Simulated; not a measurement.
# Stretching the linear Cr chain, part 2 of 3

Wanted: energy, moment and open channels of the linear Cr chain from 12 % compression to 30 % stretch.

DFT PBE, plane waves, PAW; relaxation of a chain's period (the session's first sound run).

So far, conductance of the lead as this run defines it (G₀): step 3 (the chain at a fixed length, period over the relaxed period …) 2.00. Also absolute moment (μB): step 2 (relaxing the period) 5.08; step 3 5.04.

## (4) The chain at a fixed length, period over the relaxed period 0.92, k-mesh 1×1×32

Level of this step: DFT PBE, plane waves, PAW; channels and complex bands of a perfect chain.

The period is set to 0.92 times the relaxed one: shorter bonds widen the bands.

The cell differs from the one that the last finished run ended in (c 2.444 → 2.555 Å).

File input.yaml:

```yaml
crystal:
  lattice:
    - [7.5, 0.0, 0.0]
    - [0.0, 7.5, 0.0]
    - [0.0, 0.0, 2.5547848797]
  atoms:
    - { symbol: Cr, position: [0.5, 0.5, 0.0], spin: 4.18 }
magnetization:
  spin_polarized: true
kpoints:
  mp_grid: { grid: [1, 1, 32] }
scf:
  occupations: { method: fermi_dirac, width: 0.05 }
hamiltonian:
  xc: pbe
output:
  transmission:
    e_range: [-2, 2]
    de: 0.035
    kmesh: [1, 1]
    reduced_basis: true
    leads: [[0, 0]]
  stress: true
```

On the command line:

```console
> dft run input.yaml --threads 4 --pin off --max-ram 8192MiB --backend cpu --events-out ev --progress --plain --runs-dir out
```

Numbers of over 12 decimals in the logs are rounded to 6 here.

What it wrote:

```text
[...]
Crystal: 1 atoms, lattice volume = 143.707 Å³
Basis set: ecut = 420 eV, 2817 PW (Γ)
Bands: 14, of which v1, the nominal top of the filled ones, is band 7 counted from 1 (6 counted from 0)
Symmetry: 16 space group operations
[...]
k-points: 17 of 32
[...]
Starting moments: Σ|m| = 4.18 μB on 1 of 1 site
[...]
--- Transmission ---
  basis      : 497 plane waves across, 4 finite elements along
  points     : 1, standing for a mesh of 1 x 1
[...]
crystal 0  : Cr1, at the sites [0, 0], period 2.5548 Å: whole cells are its period
[...]
filled         : 4.2 meV under the level at which it is neutral
    channels       : 3.000000e0 up, 1.000000e0 down
[...]
[key lines of the parts left out:]
SCF converged after 9 iterations
Magnetization: 5.0585 μB (9.5292 up, 4.4708 down)
Free energy (F): -3374.239253 eV
Fermi energy:    -1.721000 eV
P = ⅓ Tr σ = 0.7969 GPa (7.969 kbar)
```

Run time: 26 s. Hardware: 4 threads of Arm Neoverse V1, shared host; peak memory 0.52 GiB; 94 s of CPU time.

At the computed energy nearest the Fermi level there are 3 spin-up and 1 spin-down channels, and the thermal average gives 2.00 G₀.

## (5) At a set period, period over the relaxed period 0.96, k-mesh 1×1×31

The period is set to 0.96 times the relaxed one: shorter bonds widen the bands.

The cell differs from the one that the last finished run ended in (c 2.555 → 2.666 Å).

Changes to input.yaml since step 4:

```diff
@@ -4,3 +4,3 @@
     - [0.0, 7.5, 0.0]
-    - [0.0, 0.0, 2.5547848797]
+    - [0.0, 0.0, 2.6658624832]
   atoms:
@@ -10,3 +10,3 @@
 kpoints:
-  mp_grid: { grid: [1, 1, 32] }
+  mp_grid: { grid: [1, 1, 31] }
 scf:
```

What it wrote:

```text
[...]
Crystal: 1 atoms, lattice volume = 149.955 Å³
Basis set: ecut = 420 eV, 3009 PW (Γ)
Bands: 14, of which v1, the nominal top of the filled ones, is band 7 counted from 1 (6 counted from 0)
Symmetry: 16 space group operations
[...]
k-points: 16 of 31
[...]
Starting moments: Σ|m| = 4.18 μB on 1 of 1 site
[...]
--- Transmission ---
  basis      : 497 plane waves across, 4 finite elements along
  points     : 1, standing for a mesh of 1 x 1
[...]
crystal 0  : Cr1, at the sites [0, 0], period 2.6659 Å: whole cells are its period
[...]
filled         : 18.5 meV under the level at which it is neutral
    channels       : 3.000000e0 up, 1.000000e0 down
[...]
[key lines of the parts left out:]
SCF converged after 9 iterations
Magnetization: 5.0499 μB (9.5250 up, 4.4750 down)
Free energy (F): -3374.311037 eV
Fermi energy:    -1.918312 eV
P = ⅓ Tr σ = 0.2564 GPa (2.564 kbar)
```

The job ended after 20 s (4 threads; peak memory 0.5 GiB; 73 s of CPU time).

At the computed energy nearest the Fermi level there are 3 spin-up and 1 spin-down channels, and the thermal average gives 1.99 G₀.

## (6) At a set period, period over the relaxed period 1, k-mesh 1×1×29

The period is set to 1.0 times the relaxed one, as the point of reference.

Changes to input.yaml since step 5:

```diff
@@ -4,3 +4,3 @@
     - [0.0, 7.5, 0.0]
-    - [0.0, 0.0, 2.6658624832]
+    - [0.0, 0.0, 2.7769400866]
   atoms:
@@ -10,3 +10,3 @@
 kpoints:
-  mp_grid: { grid: [1, 1, 31] }
+  mp_grid: { grid: [1, 1, 29] }
 scf:
```

What it wrote:

```text
[...]
Crystal: 1 atoms, lattice volume = 156.203 Å³
Basis set: ecut = 420 eV, 3105 PW (Γ)
Bands: 14, of which v1, the nominal top of the filled ones, is band 7 counted from 1 (6 counted from 0)
Symmetry: 16 space group operations
[...]
k-points: 15 of 29
[...]
Starting moments: Σ|m| = 4.18 μB on 1 of 1 site
[...]
--- Transmission ---
  basis      : 497 plane waves across, 4 finite elements along
  points     : 1, standing for a mesh of 1 x 1
[...]
crystal 0  : Cr1, at the sites [0, 0], period 2.7769 Å: whole cells are its period
[...]
filled         : 2.1 meV over the level at which it is neutral
    channels       : 3.000000e0 up, 1.000000e0 down
[...]
[key lines of the parts left out:]
SCF converged after 8 iterations
Magnetization: 5.0923 μB (9.5461 up, 4.4539 down)
Free energy (F): -3374.334595 eV
Fermi energy:    -2.012180 eV
P = ⅓ Tr σ = -0.1104 GPa (-1.104 kbar)
```

Wall time 19 s (4 threads); peak memory 0.48 GiB.

At the computed energy nearest the Fermi level there are 3 spin-up and 1 spin-down channels, and the thermal average gives 1.95 G₀.

For the conductance of the lead as this run defines it, step 3 gave 2.00 G₀; this run, with period over the relaxed period 1 and k-mesh 1×1×29, gives 1.95 G₀ (-2 %).

## (7) At a set period, period over the relaxed period 1.04, k-mesh 1×1×28

The period is set to 1.04 times the relaxed one: longer bonds narrow the bands.

The cell differs from the one that the last finished run ended in (c 2.777 → 2.888 Å).

Changes to input.yaml since step 6:

```diff
@@ -4,3 +4,3 @@
     - [0.0, 7.5, 0.0]
-    - [0.0, 0.0, 2.7769400866]
+    - [0.0, 0.0, 2.8880176901]
   atoms:
@@ -10,3 +10,3 @@
 kpoints:
-  mp_grid: { grid: [1, 1, 29] }
+  mp_grid: { grid: [1, 1, 28] }
 scf:
```

What it wrote:

```text
[...]
Crystal: 1 atoms, lattice volume = 162.451 Å³
Basis set: ecut = 420 eV, 3185 PW (Γ)
Bands: 14, of which v1, the nominal top of the filled ones, is band 7 counted from 1 (6 counted from 0)
Symmetry: 16 space group operations
[...]
k-points: 15 of 28
[...]
Starting moments: Σ|m| = 4.18 μB on 1 of 1 site
[...]
--- Transmission ---
  basis      : 497 plane waves across, 4 finite elements along
  points     : 1, standing for a mesh of 1 x 1
[...]
crystal 0  : Cr1, at the sites [0, 0], period 2.8880 Å: whole cells are its period
[...]
filled         : 9.2 meV under the level at which it is neutral
    channels       : 3.000000e0 up, 1.000000e0 down
[...]
[key lines of the parts left out:]
SCF converged after 9 iterations
Magnetization: 5.1012 μB (9.5506 up, 4.4494 down)
Free energy (F): -3374.319006 eV
Fermi energy:    -2.168023 eV
P = ⅓ Tr σ = -0.3604 GPa (-3.604 kbar)
```

Wall time 14 s (4 threads); peak memory 0.43 GiB.

At the computed energy nearest the Fermi level there are 3 spin-up and 1 spin-down channels, and the thermal average gives 1.92 G₀. The change of length costs 0.018 eV a cell and leaves an absolute moment of 5.10 μB a cell.

Between step 3 and this run (period over the relaxed period 1.04 and k-mesh 1×1×28) the value for the conductance of the lead as this run defines it moves from 2.00 G₀ to 1.92 G₀ (-4 %).

## (8) The chain at a fixed length, period over the relaxed period 1.08, k-mesh 1×1×27

The period is set to 1.08 times the relaxed one: longer bonds narrow the bands.

The cell differs from the one that the last finished run ended in (c 2.888 → 2.999 Å).

Changes to input.yaml since step 7:

```diff
@@ -4,3 +4,3 @@
     - [0.0, 7.5, 0.0]
-    - [0.0, 0.0, 2.8880176901]
+    - [0.0, 0.0, 2.9990952936]
   atoms:
@@ -10,3 +10,3 @@
 kpoints:
-  mp_grid: { grid: [1, 1, 28] }
+  mp_grid: { grid: [1, 1, 27] }
 scf:
```

What it wrote:

```text
[...]
Crystal: 1 atoms, lattice volume = 168.699 Å³
Basis set: ecut = 420 eV, 3291 PW (Γ)
Bands: 14, of which v1, the nominal top of the filled ones, is band 7 counted from 1 (6 counted from 0)
Symmetry: 16 space group operations
[...]
k-points: 14 of 27
[...]
Starting moments: Σ|m| = 4.18 μB on 1 of 1 site
[...]
--- Transmission ---
  basis      : 497 plane waves across, 4 finite elements along
  points     : 1, standing for a mesh of 1 x 1
[...]
crystal 0  : Cr1, at the sites [0, 0], period 2.9991 Å: whole cells are its period
[...]
filled         : 13.0 meV over the level at which it is neutral
    channels       : 3.000000e0 up, 1.000000e0 down
[...]
[key lines of the parts left out:]
SCF converged after 9 iterations
Magnetization: 5.1322 μB (9.5661 up, 4.4339 down)
Free energy (F): -3374.281940 eV
Fermi energy:    -2.214773 eV
P = ⅓ Tr σ = -0.5135 GPa (-5.135 kbar)
```

Run time: 13 s. Hardware: 4 threads; peak memory 0.43 GiB.

At the computed energy nearest the Fermi level there are 3 spin-up and 1 spin-down channels, and the thermal average gives 1.74 G₀. The change of length costs 0.055 eV a cell and leaves an absolute moment of 5.13 μB a cell.

For the conductance of the lead as this run defines it, step 3 gave 2.00 G₀; this run, with period over the relaxed period 1.08 and k-mesh 1×1×27, gives 1.74 G₀ (-13 %).

## (9) At a set period, period over the relaxed period 1.13, k-mesh 1×1×26

The period is set to 1.13 times the relaxed one: longer bonds narrow the bands.

The cell differs from the one that the last finished run ended in (c 2.999 → 3.138 Å).

Changes to input.yaml since step 8:

```diff
@@ -4,3 +4,3 @@
     - [0.0, 7.5, 0.0]
-    - [0.0, 0.0, 2.9990952936]
+    - [0.0, 0.0, 3.1379422979]
   atoms:
@@ -10,3 +10,3 @@
 kpoints:
-  mp_grid: { grid: [1, 1, 27] }
+  mp_grid: { grid: [1, 1, 26] }
 scf:
```

What it wrote:

```text
[...]
Crystal: 1 atoms, lattice volume = 176.509 Å³
Basis set: ecut = 420 eV, 3483 PW (Γ)
Bands: 14, of which v1, the nominal top of the filled ones, is band 7 counted from 1 (6 counted from 0)
Symmetry: 16 space group operations
[...]
k-points: 14 of 26
[...]
Starting moments: Σ|m| = 4.18 μB on 1 of 1 site
[...]
--- Transmission ---
  basis      : 497 plane waves across, 4 finite elements along
  points     : 1, standing for a mesh of 1 x 1
[...]
crystal 0  : Cr1, at the sites [0, 0], period 3.1379 Å: whole cells are its period
[...]
filled         : 10.6 meV over the level at which it is neutral
    channels       : 3.000000e0 up, 1.000000e0 down
[...]
[key lines of the parts left out:]
SCF converged after 9 iterations
Magnetization: 5.1770 μB (9.5885 up, 4.4115 down)
Free energy (F): -3374.218385 eV
Fermi energy:    -2.333606 eV
P = ⅓ Tr σ = -0.6291 GPa (-6.291 kbar)
```

Run time: 14 s. Hardware: 4 threads; peak memory 0.43 GiB.

At the computed energy nearest the Fermi level there are 3 spin-up and 1 spin-down channels, and the thermal average gives 1.57 G₀. The change of length costs 0.119 eV a cell and leaves an absolute moment of 5.18 μB a cell.

Between step 3 and this run (period over the relaxed period 1.13 and k-mesh 1×1×26) the value for the conductance of the lead as this run defines it moves from 2.00 G₀ to 1.57 G₀ (-22 %).

## (10) At a set period, period over the relaxed period 1.2, k-mesh 1×1×25

The period is set to 1.2 times the relaxed one: longer bonds narrow the bands.

The cell differs from the one that the last finished run ended in (c 3.138 → 3.332 Å).

Changes to input.yaml since step 9:

```diff
@@ -4,3 +4,3 @@
     - [0.0, 7.5, 0.0]
-    - [0.0, 0.0, 3.1379422979]
+    - [0.0, 0.0, 3.332328104]
   atoms:
@@ -10,3 +10,3 @@
 kpoints:
-  mp_grid: { grid: [1, 1, 26] }
+  mp_grid: { grid: [1, 1, 25] }
 scf:
```

What it wrote:

```text
[...]
Crystal: 1 atoms, lattice volume = 187.443 Å³
Basis set: ecut = 420 eV, 3691 PW (Γ)
Bands: 14, of which v1, the nominal top of the filled ones, is band 7 counted from 1 (6 counted from 0)
Symmetry: 16 space group operations
[...]
k-points: 13 of 25
[...]
Starting moments: Σ|m| = 4.18 μB on 1 of 1 site
[...]
--- Transmission ---
  basis      : 497 plane waves across, 5 finite elements along
  points     : 1, standing for a mesh of 1 x 1
[...]
crystal 0  : Cr1, at the sites [0, 0], period 3.3323 Å: whole cells are its period
[...]
filled         : 21.0 meV over the level at which it is neutral
    channels       : 1.000000e0 up, 1.000000e0 down
[...]
[key lines of the parts left out:]
SCF converged after 8 iterations
Magnetization: 5.2852 μB (9.6426 up, 4.3574 down)
Free energy (F): -3374.109217 eV
Fermi energy:    -2.414753 eV
P = ⅓ Tr σ = -0.6671 GPa (-6.671 kbar)
```

It took 18 s on 4 threads; peak memory 0.44 GiB; 61 s of CPU time.

At the computed energy nearest the Fermi level there are 1 spin-up and 1 spin-down channels, and the thermal average gives 1.23 G₀. The change of length costs 0.229 eV a cell and leaves an absolute moment of 5.29 μB a cell.

Between step 3 and this run (period over the relaxed period 1.2 and k-mesh 1×1×25) the value for the conductance of the lead as this run defines it moves from 2.00 G₀ to 1.23 G₀ (-38 %).

## (11) The chain at a fixed length, period over the relaxed period 1.3, k-mesh 1×1×23

The period is set to 1.3 times the relaxed one: longer bonds narrow the bands.

The cell differs from the one that the last finished run ended in (c 3.332 → 3.610 Å).

Changes to input.yaml since step 10:

```diff
@@ -4,3 +4,3 @@
     - [0.0, 7.5, 0.0]
-    - [0.0, 0.0, 3.332328104]
+    - [0.0, 0.0, 3.6100221126]
   atoms:
@@ -10,3 +10,3 @@
 kpoints:
-  mp_grid: { grid: [1, 1, 25] }
+  mp_grid: { grid: [1, 1, 23] }
 scf:
```

What it wrote:

```text
[...]
Crystal: 1 atoms, lattice volume = 203.064 Å³
Basis set: ecut = 420 eV, 3941 PW (Γ)
Bands: 14, of which v1, the nominal top of the filled ones, is band 7 counted from 1 (6 counted from 0)
Symmetry: 16 space group operations
[...]
k-points: 12 of 23
[...]
Starting moments: Σ|m| = 4.18 μB on 1 of 1 site
[...]
--- Transmission ---
  basis      : 497 plane waves across, 5 finite elements along
  points     : 1, standing for a mesh of 1 x 1
[...]
crystal 0  : Cr1, at the sites [0, 0], period 3.6100 Å: whole cells are its period
[...]
filled         : 43.8 meV over the level at which it is neutral
    channels       : 1.000000e0 up, 1.000000e0 down
[...]
[key lines of the parts left out:]
SCF converged after 9 iterations
Magnetization: 5.4108 μB (9.7054 up, 4.2946 down)
Free energy (F): -3373.955933 eV
Fermi energy:    -2.438436 eV
P = ⅓ Tr σ = -0.6204 GPa (-6.204 kbar)
```

The job ended after 17 s (4 threads; peak memory 0.44 GiB).

At the computed energy nearest the Fermi level there are 1 spin-up and 1 spin-down channels, and the thermal average gives 1.01 G₀. The change of length costs 0.380 eV a cell and leaves an absolute moment of 5.41 μB a cell.

For the conductance of the lead as this run defines it, step 3 gave 2.00 G₀; this run, with period over the relaxed period 1.3 and k-mesh 1×1×23, gives 1.01 G₀ (-49 %).

(Continued in part 3 of 3.)

[Logs are printed without paths, hosts, clocks, repeated set-up lines and the standing remarks that a program may print on its own settings, such as how far it seeks lower states.]

[Hosts, paths, dates, database ids (printed as entryN), source tags and the programs' standing remarks are cut or masked in the printed files.]
